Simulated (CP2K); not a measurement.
Two runs for the N K edge of pyrrolidine. Run A: CP2K XAS_TDP, all-electron GAPW, PBEh(45%), aug-cc-pVDZ, TDA, no relativity. Run B differs in one setting.

First lines with a strength over 0.0015. A:

| atom | energy (eV) | states | strength, one atom |
| --- | --- | --- | --- |
| N4 (bonded to 2 C and H) | 397.61 | 1 | 0.0129 |
|  | 399.05 | 1 | 0.0042 |
|  | 399.15 | 1 | 0.0029 |
|  | 399.46 | 1 | 0.0040 |
|  | 399.81 | 1 | 0.0068 |

B:

| atom | energy (eV) | states | strength, one atom |
| --- | --- | --- | --- |
| N4 (bonded to 2 C and H) | 379.97 | 1 | 0.0016 |
|  | 382.84 | 1 | 0.0030 |
|  | 383.65 | 1 | 0.0021 |
|  | 384.27 | 1 | 0.0025 |
|  | 384.65 | 1 | 0.0030 |

Q: Which was it: the basis, GW2X switched on, the functional, scalar relativity switched on?

The functional (functional from PBEh(45%) to PBE; the lines alone don't name the new value). A functional moves all lines by electronvolts and changes their spacings and strengths. Against PBEh(45%) in aug-cc-pVDZ, the leading line moves by -17.64 eV, to 379.97 eV; the strength of N4's goes from 0.0129 to 0.0016, so the two may not be the same state. The next line of N4 over the strength cut lies 2.87 eV higher, against 1.44.

Wall times of the underlying runs (CP2K, core-level spectrum, C4H9N, 14 atoms, basis aug-cc-pVDZ), all on 2 threads of Arm Neoverse V1, shared host:

| level | wall time |
| --- | --- |
| PBEh(45%), all-electron | 68 s |
| PBE, all-electron | 33 s |

[Hosts, paths, dates, database ids (printed as entryN), source tags and the programs' standing remarks are cut or masked in the printed files.]
